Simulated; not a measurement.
# V_Si (0) in a 128-atom cell of SiC (F-43m)

Aim: the structure, spin and electronic states of V_Si in SiC (F-43m) with charge 0. The model is a cell of 128 host atoms with 1 Si taken out.

Method: plane-wave PAW DFT, PBEsol; relaxation of all atoms of a supercell; PAW set soft_1.

### Step 1. The starting structure

The cell holds 127 atoms: 63 Si and 64 C. Its edges and angles: a = 12.323 Å, b = 12.323 Å, c = 12.323 Å, α = 60.0°, β = 60.0°, γ = 60.0°. It derives from SiC (space group F-43m). Nearest the centre at fractional (0.500, 0.500, 0.500): C84 at 1.89 Å, C54 at 1.89 Å, C78 at 1.89 Å, C85 at 1.89 Å, Si108 at 3.08 Å, Si55 at 3.08 Å, Si61 at 3.08 Å, Si53 at 3.08 Å.

Known beforehand: the electronic dielectric constant, 7.06, and the static one, 10.44, computed on the host (DFPT, PBEsol).

The cell's shortest repeat is 12.3 Å.

Spin is on, and the cell's moment is fixed at 2 μB.

### Step 2. Relaxing the atoms, PBEsol

Random displacements of about 0.04 Å break the site symmetry at the start, so that the relaxation can reach a distorted minimum if there is one. Forces are taken at one point at (¼, ¼, ¼). The moment is locked at 2 μB to get this spin state; other moments, where tried, are runs of their own.

q0_M2.relax/input.yaml

```yaml
crystal:
  lattice:
    - [0.0, 2.1784557, 2.1784557]
    - [2.1784557, 0.0, 2.1784557]
    - [2.1784557, 2.1784557, 0.0]
  atoms:
    - { symbol: Si, position: [0.0, 0.0, 0.0] }
    - { symbol: C, position: [0.25, 0.25, 0.25] }
  supercell: [4, 4, 4]
  defects: [{ vacancy: 84 }]
basis:
  ecutwfc: 420
  xc_grid: 2
hamiltonian:
  xc: pbesol
  pseudopotentials: { kind: paw, paw: { folder: soft_1 }, xc_functional: pbe }
kpoints:
  mp_grid: { grid: [1, 1, 1], shift: [0.25, 0.25, 0.25] }
magnetization:
  spin_polarized: true
  initial_magnetization: 2
  spin_locking: { lock_magnetization: hard }
scf:
  occupations: { method: fixed }
  max_iter: 60
output:
  forces: true
  charged_corrections:
    epsilon: 7.06
    static_epsilon: 10.44
    defect_position: [0.5, 0.5, 0.5]
relax:
  f_tol: 0.015
  max_steps: 60
  random_displacement: { amplitude: 0.04, seed: 5759 }
checkpoint:
  write: "../q0_M2.relax.run"
  compress: false
  write_wavefunctions: true
  write_every: 100000
```

Command:

```
$ dft run input.yaml --threads 32 --pin off --max-ram 84787MiB --backend cuda --events-out ev --progress --plain --runs-dir out --max-vram 78GiB
```

Numbers of over 12 decimals in the logs are rounded to 6 here.

What it wrote:

```text
[... repeated set-up lines and file paths are left out, and long positions are rounded to six places ...]
Engine: dft, aarch64-unknown-linux-gnu
Pseudopotentials: kind: paw
Pseudopotential: Si, paw, valence charge 4, recommended cutoff 420 eV (normal), soft_1/Si.paw
Pseudopotential: C, paw, valence charge 4, recommended cutoff 420 eV (normal), soft_1/C.paw
Functional definition: PBEsol
  exchange = pbesol_x
  correlation = pbesol_c
[...]
Crystal: 127 atoms, lattice volume = 1323.293 Å³
Basis set: ecut = 420 eV, 25893 PW (Γ), exchange–correlation on 180×180×180 points (8 copies of the dense FFT grid, shifted against one another)
Bands: 382, of which v1, the nominal top of the filled ones, is band 254 counted from 1 (253 counted from 0)
Symmetry: 1 space group operations
k-points: 1
Non-local potential: Si, projectors of the file, l = 0: 2, l = 1: 2, l = 2: 1
Non-local potential: C, projectors of the file, l = 0: 2, l = 1: 2, l = 2: 1
PAW form: soft (Blöchl's): semilocal exchange-correlation on the pseudo side does not see the compensation charge
PAW frozen core: Si, regenerated for the run's functional, and the local potential with it (the file was generated under x = pbe(κ = 0.804, μ = 0.219515), c = pbe(β = 0.066725))
PAW frozen core: C, regenerated for the run's functional, and the local potential with it (the file was generated under x = pbe(κ = 0.804, μ = 0.219515), c = pbe(β = 0.066725))
PAW one-centre angular grid: Si, 110 points (default); XC on 64 Gauss nodes
PAW one-centre angular grid: C, 110 points (default); XC on 64 Gauss nodes
Initial density: superposition of atomic densities (chi_scale 0.1, normalization cell)
Starting moments: Σ|m| = 2 μB on 127 of 127 sites
Initial wavefunctions: pseudopotential atomic-orbital guess
[...]
Functional: x = pbesol(κ = 0.804, μ = 0.123457), c = pbesol(β = 0.046)
SCF iter   1: F=—  HF=-55071.097188 eV  |Δ(HF+E_count)|=         —  Δρ=7.31e-2 (↑7.31e-2 ↓7.29e-2)  dr2=3.45e2  dr2_m=4.86e-1  M=2.000 μB ∫|m|=2.043 μB  Hψ=2584
preconditioner: auto → Resta (q_TF=auto, 2.326 Å⁻¹)  ε∞=4.2  [insulator: Δε(μ)=0.231 eV  Ē_g=12.825 eV  n_scr=282 (ndim 8)  ℏωp=23.0 eV  f_vac=0.000  ε∞_Penn≈4.2]
spin=Collinear: Resta preconditioning applied to the charge; magnetization (m = ρ↑ − ρ↓) channel mixes plain (no charge-response kernel on spin).
SCF iter   2: F=—  HF=-54993.863467 eV  |Δ(HF+E_count)|=    7.72e1  Δρ=4.14e-2 (↑4.14e-2 ↓4.10e-2)  dr2=1.06e2  dr2_m=2.78e-1  M=2.000 μB ∫|m|=2.039 μB  Hψ=1295
[...]
SCF iter  17: F=-54960.981385 eV  HF=-54960.981385 eV  |Δ(HF+E_count)|=   1.30e-7  Δρ=3.43e-6 (↑3.43e-6 ↓1.26e-6)  dr2=2.32e-7  dr2_m=5.10e-8  M=2.000 μB ∫|m|=2.535 μB  Hψ=1567
SCF 1 converged in 17 iterations: F = -54960.981385 eV  dr2 = 2.32e-7
  greatest PAW one-centre occupation: 0.678 electrons in one spin orbital (limit 2), on the C atom at site 77 (counted from 0), in its partial waves of l = 0
relax step   1: F+E_penalty+E_count = -54960.98138476 eV  Δ(F+E_penalty+E_count) = +0.000e0 eV  max|allowed force component| = 1.653e0 eV/Å  Δτ_max = 0.0000 Å  (17 SCF iters, dr2 threshold 5.63e-6 eV, accepted)
[... the SCF cycles and remarks between the steps are left out from here to the last step ...]
relax step   2: F+E_penalty+E_count = -54963.34552402 eV  Δ(F+E_penalty+E_count) = -2.364e0 eV  max|allowed force component| = 1.051e0 eV/Å  Δτ_max = 0.1482 Å  (8 SCF iters, dr2 threshold 1.00e-4 eV, accepted)
relax step   3: F+E_penalty+E_count = -54964.12883433 eV  Δ(F+E_penalty+E_count) = -7.833e-1 eV  max|allowed force component| = 1.647e-1 eV/Å  Δτ_max = 0.0806 Å  (9 SCF iters, dr2 threshold 6.91e-5 eV, accepted)
relax step   4: F+E_penalty+E_count = -54964.11219476 eV  Δ(F+E_penalty+E_count) = +1.664e-2 eV  max|allowed force component| = 2.336e-1 eV/Å  Δτ_max = 0.0408 Å  (10 SCF iters, dr2 threshold 1.69e-6 eV, rejected (line search))
relax step   5: F+E_penalty+E_count = -54964.14304514 eV  Δ(F+E_penalty+E_count) = -1.421e-2 eV  max|allowed force component| = 1.164e-2 eV/Å  Δτ_max = 0.0195 Å  (11 SCF iters, accepted)
relax step   6: F+E_penalty+E_count = -54964.14313840 eV  Δ(F+E_penalty+E_count) = -9.326e-5 eV  max|allowed force component| = 3.189e-3 eV/Å  Δτ_max = 0.0036 Å  (8 SCF iters, accepted)
[...]
SCF iter   2: F=—  HF=-54964.143146 eV  |Δ(HF+E_count)|=   1.80e-4  Δρ=1.14e-5 (↑1.14e-5 ↓1.08e-5)  dr2=4.77e-6  dr2_m=1.54e-7  M=2.000 μB ∫|m|=2.600 μB  Hψ=804
SCF iter   3: F=—  HF=-54964.143144 eV  |Δ(HF+E_count)|=   1.14e-6  Δρ=5.46e-6 (↑5.46e-6 ↓3.85e-6)  dr2=1.44e-6  dr2_m=5.26e-8  M=2.000 μB ∫|m|=2.600 μB  Hψ=942
iter 4 did not close the SCF: its close was put off for a magnetic moment that had not settled (scf_convergence_deferred on its scf_iter line)
SCF iter   4: F=-54964.143144 eV  HF=-54964.143144 eV  |Δ(HF+E_count)|=   1.62e-7  Δρ=1.26e-6 (↑1.26e-6 ↓1.24e-6)  dr2=7.44e-8  dr2_m=3.40e-9  M=2.000 μB ∫|m|=2.600 μB  Hψ=2220
iter 5 did not close the SCF: its close was put off for a magnetic moment that had not settled (scf_convergence_deferred on its scf_iter line)
SCF iter   5: F=-54964.143144 eV  HF=-54964.143144 eV  |Δ(HF+E_count)|=   2.42e-9  Δρ=1.08e-6 (↑1.08e-6 ↓5.53e-7)  dr2=2.97e-8  dr2_m=3.40e-9  M=2.000 μB ∫|m|=2.600 μB  Hψ=2153
SCF iter   6: F=-54964.143144 eV  HF=-54964.143144 eV  |Δ(HF+E_count)|=   1.49e-9  Δρ=4.20e-7 (↑4.20e-7 ↓2.91e-7)  dr2=2.65e-9  dr2_m=1.01e-9  M=2.000 μB ∫|m|=2.600 μB  Hψ=1516
SCF 7 converged in 6 iterations: F = -54964.143144 eV  dr2 = 2.65e-9
relax step   7: F+E_penalty+E_count = -54964.14314433 eV  Δ(F+E_penalty+E_count) = -5.930e-6 eV  max|allowed force component| = 7.988e-4 eV/Å  Δτ_max = 0.0009 Å  (6 SCF iters, accepted)
[...]
NSCF: frozen V_eff on 1 k-points
the band table was solved once a step of the walk had ended and its energy, with any forces and stress, was formed, with the checks that follow a solve (5009 applications of the Hamiltonian). They found nothing against the state; [...]
SCF converged after 6 iterations
Stability checked in part: among states of this total moment the steps that led to this state did not find it unstable. No probe was made; neither looks for a lower state of another moment (fixed_total_moment; see scf.lower_state_search)
Magnetization: 2.0000 μB (255.0000 up, 253.0000 down)
Absolute magnetization: 2.6069 μB (∫|ρ↑−ρ↓|, with the PAW one-centre terms)
Spin contamination: 0.0993 ħ² per cell (⟨S²⟩ above its minimum at these occupations)
Per-site moments (μB) at R_I (Å): [(9.61627172443062e-6, 0.777799), (-6.579905187814586e-5, 0.778032), (2.3755586419363686e-5, 0.777761), [... 6 left out ...]
Free energy (F): -54964.143144 eV
Harris-Foulkes:  -54964.143144 eV  (|F-HF|=1.46e-10)
Internal energy: -54964.143144 eV  (E = F + TS)
E sigma→0 (E₀):  -54964.143144 eV
Fermi energy:    9.754424 (↑ 9.754424, ↓ 9.163993) eV
--- Per-component energies (eV) ---
  E_band       = 1716.180305
  E_kinetic    = 8467.826793
  E_local      = -6331.366373  (includes V_loc(G=0)·N_el)
  E_nonlocal   = 2882.908038
  E_hartree    = 2095.015100
  E_xc         = -6644.212266
  E_vxc        = -6886.973145  (∫ρ·V_xc dr)
  E_paw        = -37513.335101  (= ΣΔE_a)
  E_vpaw       = -606.247940  (= ΣTr[D̂ρ^β])
  E_aug_tail   = 0.003070  (compensation charges beyond the density's cutoff)
  E_ewald      = -17924.321160
  E_core_change = 3.338755  (= ΣΔE_core)
  E_smearing   = -0.000000  (= −TS)
  E_closure    = -0.000000  (closes the sum)
  Σ components = -54964.143144   (vs F -54964.143144, Δ=0.00e0)
--- Forces (eV/Å), atoms counted from 1 ---
  atom   1  Si    -0.00001700     0.00002017     0.00002986
  atom   2  C     -0.00015390    -0.00008278    -0.00009396
  [... 4 atoms left out ...]
  [... 121 more lines of this table ...]
  max |Σ_I F_I| component: 3.68e-5 eV/Å
--- Band table (eV) ---
  k-point 0 ↑: bands = ["-6.0734", "-5.4732", "-5.0951", "-5.0942", "-5.0495", "-4.8899", "-4.8894", "-4.8227", "-4.7059", "-4.7054", [... rest cut ...]
  k-point 0 ↓: bands = ["-6.0621", "-5.4624", "-5.0893", "-5.0821", "-5.0404", "-4.8842", "-4.8710", "-4.7962", "-4.7004", "-4.6892", [... rest cut ...]
--- Relaxed structure (7 steps of the walk, 6 accepted, 0 SCFs on fresh bases) ---
  F+E_penalty+E_count = -54964.14314433 eV   max|allowed force component| = 7.988e-4 eV/Å
  atoms:
    - { symbol: Si, position: [-0.000429, -0.000181, 0.000463] }
    - { symbol: C, position: [0.062195, 0.062348, 0.062992] }
    [... 4 atoms left out ...]
  [... 121 more lines of this table ...]
```

Elapsed: 15 s, on 1 × NVIDIA GB200 with 32 threads of Arm Neoverse V2, shared host; peak memory 2.1 GiB.

Relaxation path:

```
step  energy less that of the first step (eV)  largest force component (eV/Å)
   1                                   0.0000                          1.6526
   2                                  -2.3641                          1.0514
   3                                  -3.1474                          0.1647
   4                                  -3.1308                          0.2336
   5                                  -3.1617                          0.0116
   6                                  -3.1618                          0.0032
   7                                  -3.1618                          0.0008
```

Relaxation step 4 was tried and not accepted.

The atoms that moved most (Å, from the sites as typed, ahead of the random displacement, the mean shift of all atoms taken out):

| atom | dx | dy | dz | length |
| --- | --- | --- | --- | --- |
| C54 | 0.110 | -0.114 | -0.114 | 0.195 |
| C85 | 0.116 | 0.110 | 0.110 | 0.194 |
| C78 | -0.102 | 0.103 | -0.117 | 0.186 |
| C84 | -0.101 | -0.117 | 0.103 | 0.186 |
| Si55 | -0.005 | 0.034 | 0.003 | 0.035 |
| Si61 | -0.005 | 0.003 | 0.034 | 0.035 |
| Si53 | -0.030 | -0.004 | -0.004 | 0.030 |
| Si114 | 0.011 | 0.015 | -0.009 | 0.021 |

The largest force component ends at 0.0008 eV/Å, within the tolerance of 0.015 eV/Å. The energy fell by 3.16 eV, counted from the randomly displaced start.

The atoms nearest to the centre after the run:

```
 atom  distance (Å)
  C84         2.067
  C78         2.074
  C85         2.080
  C54         2.085
Si114         3.061
Si108         3.065
Si116         3.073
 Si61         3.077
 Si90         3.079
 Si92         3.079
 Si83         3.081
 Si55         3.081
 Si86         3.083
 Si77         3.085
 Si79         3.087
 Si53         3.089
```

### Step 3. What came out

```yaml
charge: 0
total_moment: 2.00 μB, locked in the input
energy_gained_in_the_first_finished_relaxation_of_this_state_as_set_up: 3.16 eV, from the randomly displaced start
largest_displacement_from_the_ideal_sites: 0.20 Å
atoms_nearest_to_the_centre: C 2.07, C 2.07, C 2.08, C 2.09, Si 3.06, Si 3.07, Si 3.07, Si 3.08, Si 3.08, Si 3.08, Si 3.08, Si 3.08, Si 3.08, Si 3.08 Å
```

**Reading.** At charge 0 the cell relaxes by 3.16 eV from its start (a figure that depends in part on that start) in its first finished relaxation; after the last one (PBEsol) atoms stand up to 0.20 Å from the ideal sites. The energy fell by 3.162 eV from the randomly displaced start; against the sites as typed, C54 ends farthest off, by 0.20 Å, once the mean shift is taken out. The character of the states at the filling edge was not obtained, because no run with that analysis finished for this charge. Keep in mind: one k-point off the zone centre stands for the whole zone; PBEsol makes the gap too small and tends to spread out bound carriers.

[Logs are printed without paths, hosts, clocks, repeated set-up lines and the standing remarks that a program may print on its own settings, such as how far it seeks lower states.]

[Hosts, paths, dates, database ids (printed as entryN), source tags and the programs' standing remarks are cut or masked in the printed files.]

[A defect's name tells the site on which it was built; relaxed atoms can leave that site.]

[For some hosts the program warned that the k-mesh of the response run may be too coarse for force constants and the static dielectric constant; such warnings are not shown here.]
